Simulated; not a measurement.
**NaLiC2 (built on the sites of a database entry of NaC): phonon inputs changed**

Wanted: the effect of changed and faulty phonon settings on NaLiC2 (built on the sites of a database entry of NaC).

Method: DFT PBEsol, scalar-relativistic, plane waves, norm-conserving pseudopotentials.

Most raw output is cut from this account.

The structure was built from a prototype and need not be the compound's stable phase.

### Step 1. The structure

It takes space group Imm2 (No. 44, orthorhombic). The conventional cell has a = 3.979 Å, b = 5.084 Å, c = 5.919 Å, α = 90.00°, β = 90.00°, γ = 90.00°. Li has 6 C at 2.32 to 2.66 Å nearest. Na has 6 C at 2.44 to 2.54 Å nearest. Nearest to C lie 1 C at 1.26 Å and 3 Li at 2.32 to 2.66 Å and 3 Na at 2.44 to 2.54 Å. Farther neighbours are not listed.

As a file:

```cif
data_structure
_symmetry_space_group_name_H-M 'Imm2'
_symmetry_Int_Tables_number 44
_cell_length_a 3.9795
_cell_length_b 5.0836
_cell_length_c 5.9193
_cell_angle_alpha 90.000
_cell_angle_beta 90.000
_cell_angle_gamma 90.000
_cell_volume 119.75
loop_
_atom_site_label
_atom_site_type_symbol
_atom_site_symmetry_multiplicity
_atom_site_Wyckoff_symbol
_atom_site_fract_x
_atom_site_fract_y
_atom_site_fract_z
_atom_site_occupancy
Li1 Li 2 a 0.00000 0.00000 0.76973 1
Na1 Na 2 a 0.00000 0.00000 0.24776 1
C1 C 4 d 0.50000 0.12403 0.49126 1
```

### Step 2. Modes at Γ

The cell comes from relaxations at this level that are not shown. The zone centre is the only wavevector solved here; it holds the modes that light can see, as far as symmetry allows. The response to a homogeneous field gives the Born charges and the dielectric tensor, and its change with displacement the Raman tensors.

input.yaml reads:

```yaml
crystal:
  lattice:
    - [-1.9897324116, 2.5417797105, 2.9596540096]
    - [1.9897324116, -2.5417797105, 2.9596540096]
    - [1.9897324116, 2.5417797105, -2.9596540096]
  atoms:
    - { symbol: Li, position: [0.7697268851, 0.7697268851, 0.0] }
    - { symbol: Na, position: [0.2477598833, 0.2477598833, 0.0] }
    - { symbol: C, position: [0.6152913581, -0.0087433841, 0.6240347422] }
    - { symbol: C, position: [0.3672218737, -0.0087433841, 0.3759652578] }
kpoints:
  mp_grid: { grid: [8, 8, 8] }
hamiltonian:
  xc: pbesol
  pseudopotentials: { kind: nc }
scf:
  occupations: { method: fixed }
output:
  eigenvalues: true
phonons:
  method: dfpt
  dielectric: true
  rigid_motions: translations
  raman: true
```

Run with:

```console
$ dft run input.yaml --threads 4 --pin off --max-ram 7168MiB --backend cpu --events-out ev --progress --plain --runs-dir out
```

It took 5.4 min on 4 threads of Intel Xeon 6975P-C (Granite Rapids), shared host; peak memory 3.6 GiB.

This step gave:

| Property | Result |
| --- | --- |
| gap on the k-mesh | 3.323 eV |
| volume per atom | 14.97 Å³ |
| sum-rule residual before enforcement | 0.003468 eV/Å² |
| miss of the charge sum rule | 5.91e-5 e |
| point group | mm2 |
| highest optical mode at the zone centre (no LO-TO term) | 1875 cm⁻¹ |
| lowest optical zone-centre mode | 159.5 cm⁻¹ |
| mean high-frequency dielectric constant | 2.885 |
| largest Born charge (third of the trace) | 0.9912 e |
| mean static dielectric constant | 7.319 |
| top of the zone-centre spectrum with the field | 1875 cm⁻¹ |

Without the LO-TO term. Patterns of degenerate modes are one choice out of their space. The modes at Γ (shares of kinetic energy by element, %):

| mode | frequency (cm⁻¹) | symmetry | Li % | Na % | C % |
| --- | --- | --- | --- | --- | --- |
| 1 | 0.0 | acoustic | 13 | 43 | 45 |
| 2 | 0.0 | acoustic | 13 | 43 | 45 |
| 3 | 0.0 | acoustic | 13 | 43 | 45 |
| 4 | 159.5 | B2 | 3 | 15 | 82 |
| 5 | 198.6 | B1 | 84 | 14 | 2 |
| 6 | 268.9 | A2 | 0 | 0 | 100 |
| 7 | 269.5 | A1 | 41 | 12 | 47 |
| 8 | 275.4 | B1 | 3 | 43 | 54 |
| 9 | 285.8 | B2 | 51 | 37 | 12 |
| 10 | 306.4 | A1 | 46 | 45 | 9 |
| 11 | 365.5 | B2 | 33 | 5 | 61 |
| 12 | 1874.9 | A1 | 0 | 0 | 100 |

Displacements in mode 4 (159.5 cm⁻¹), the largest set to 1:
```
Li1  0.00 -0.41  0.00
Na2  0.00 -0.50  0.00
C3   0.00  0.60 -1.00
C4   0.00  0.60  1.00
```

Displacements in mode 8 (275.4 cm⁻¹), the largest set to 1:
```
Li1  0.43  0.00  0.00
Na2  0.92  0.00  0.00
C3  -1.00  0.00  0.00
C4  -1.00  0.00  0.00
```

Before it was imposed, the acoustic sum rule was missed by 0.0035 eV/Å² and the charge sum rule by 5.9e-5 e. Small misses are needed for a sound result but don't prove that mesh and cutoff are converged. The lowest optical mode is real, 160 cm⁻¹.

### Step 3. Test: a typed displacement of 0.0005 Å

The change under test: a typed displacement of 0.0005 Å. A short step drowns in force noise and a long one picks up anharmonic terms. Against the base run the input also has finite displacements, to which this key belongs, in place of linear response, in the unit cell, no field response and no Raman tensors.

Edit input.yaml of step 2 so:

```diff
@@ -20,5 +20,4 @@
 phonons:
-  method: dfpt
-  dielectric: true
-  rigid_motions: translations
-  raman: true
+  method: fd
+  supercell: [1, 1, 1]
+  amplitude: 0.0005
```

It took 58 s on 4 threads; peak memory 1.1 GiB.

Numbers from this step:

| Property | Result |
| --- | --- |
| sum-rule residual before enforcement | 0.003254 eV/Å² |

Without the LO-TO term. Patterns of degenerate modes are one choice out of their space. Modes at Γ, with each element's share of the kinetic energy:

| mode | frequency (cm⁻¹) | symmetry | Li % | Na % | C % |
| --- | --- | --- | --- | --- | --- |
| 1 | 0.0 | acoustic | 13 | 43 | 45 |
| 2 | 0.0 | acoustic | 13 | 43 | 45 |
| 3 | 0.0 | acoustic | 13 | 43 | 45 |
| 4 | 159.5 | B2 | 3 | 15 | 82 |
| 5 | 198.5 | B1 | 84 | 14 | 2 |
| 6 | 268.9 | A2 | 0 | 0 | 100 |
| 7 | 269.5 | A1 | 41 | 12 | 47 |
| 8 | 275.4 | B1 | 3 | 43 | 54 |
| 9 | 285.8 | B2 | 51 | 37 | 12 |
| 10 | 306.4 | A1 | 46 | 45 | 9 |
| 11 | 365.5 | B2 | 33 | 5 | 61 |
| 12 | 1874.9 | A1 | 0 | 0 | 100 |

With finite displacements and a typed displacement of 0.0005 Å in place of linear response, the modes at Γ move by less than 0.1 cm⁻¹.

### Step 4. Test: a typed displacement of 0.03 Å

The change under test: a typed displacement of 0.03 Å. A short step drowns in force noise and a long one picks up anharmonic terms. Against the base run the input also has finite displacements, to which this key belongs, in place of linear response, in the unit cell, no field response and no Raman tensors.

Edit input.yaml of step 3 so:

```diff
@@ -22,2 +22,2 @@
   supercell: [1, 1, 1]
-  amplitude: 0.0005
+  amplitude: 0.03
```

The job ended after 59 s (4 threads; peak memory 1.1 GiB; 3.7 min of CPU time).

Numbers from this step:

```
sum-rule residual before enforcement                    : 0.002035 eV/Å²
highest optical mode at the zone centre (no LO-TO term) : 1879 cm⁻¹
lowest optical zone-centre mode                         : 161.6 cm⁻¹
```

Without the LO-TO term. Patterns of degenerate modes are one choice out of their space. Modes at Γ, with each element's share of the kinetic energy:

| mode | frequency (cm⁻¹) | symmetry | Li % | Na % | C % |
| --- | --- | --- | --- | --- | --- |
| 1 | 0.0 | acoustic | 13 | 43 | 45 |
| 2 | 0.0 | acoustic | 13 | 43 | 45 |
| 3 | 0.0 | acoustic | 13 | 43 | 45 |
| 4 | 161.6 | B2 | 3 | 15 | 82 |
| 5 | 198.6 | B1 | 84 | 14 | 2 |
| 6 | 269.8 | A1 | 41 | 12 | 47 |
| 7 | 270.8 | A2 | 0 | 0 | 100 |
| 8 | 275.6 | B1 | 3 | 43 | 54 |
| 9 | 286.1 | B2 | 51 | 37 | 12 |
| 10 | 306.5 | A1 | 46 | 45 | 9 |
| 11 | 366.1 | B2 | 33 | 5 | 61 |
| 12 | 1879.0 | A1 | 0 | 0 | 100 |

With finite displacements and a typed displacement of 0.03 Å in place of linear response, the modes at Γ move by up to 4.1 cm⁻¹.

### Step 5. What came out

| Item | Value |
| --- | --- |
| highest optical mode at the zone centre (no LO-TO term), base | 1875 cm⁻¹ |
| lowest optical zone-centre mode, base | 160 cm⁻¹ |
| highest optical mode at the zone centre (no LO-TO term), a typed displacement of 0.0005 Å | 1875 cm⁻¹ |
| lowest optical zone-centre mode, a typed displacement of 0.0005 Å | 160 cm⁻¹ |
| highest optical mode at the zone centre (no LO-TO term), a typed displacement of 0.03 Å | 1879 cm⁻¹ |
| lowest optical zone-centre mode, a typed displacement of 0.03 Å | 162 cm⁻¹ |

Of the tests that ran, the largest move (4.1 cm⁻¹) comes with a typed displacement of 0.03 Å. With finite displacements and a typed displacement of 0.0005 Å in place of linear response, the modes at Γ move by less than 0.1 cm⁻¹. With finite displacements and a typed displacement of 0.03 Å in place of linear response, the modes at Γ move by up to 4.1 cm⁻¹. The starting cell was built on a prototype and not taken from a measurement, so the phase need not exist. These are harmonic frequencies at zero temperature: anharmonic shifts, linewidths and thermal expansion are left out.

[Logs are printed without paths, hosts, clocks, repeated set-up lines and the standing remarks that a program may print on its own settings, such as how far it seeks lower states.]

[Hosts, paths, dates, database ids (printed as entryN), source tags and the programs' standing remarks are cut or masked in the printed files.]
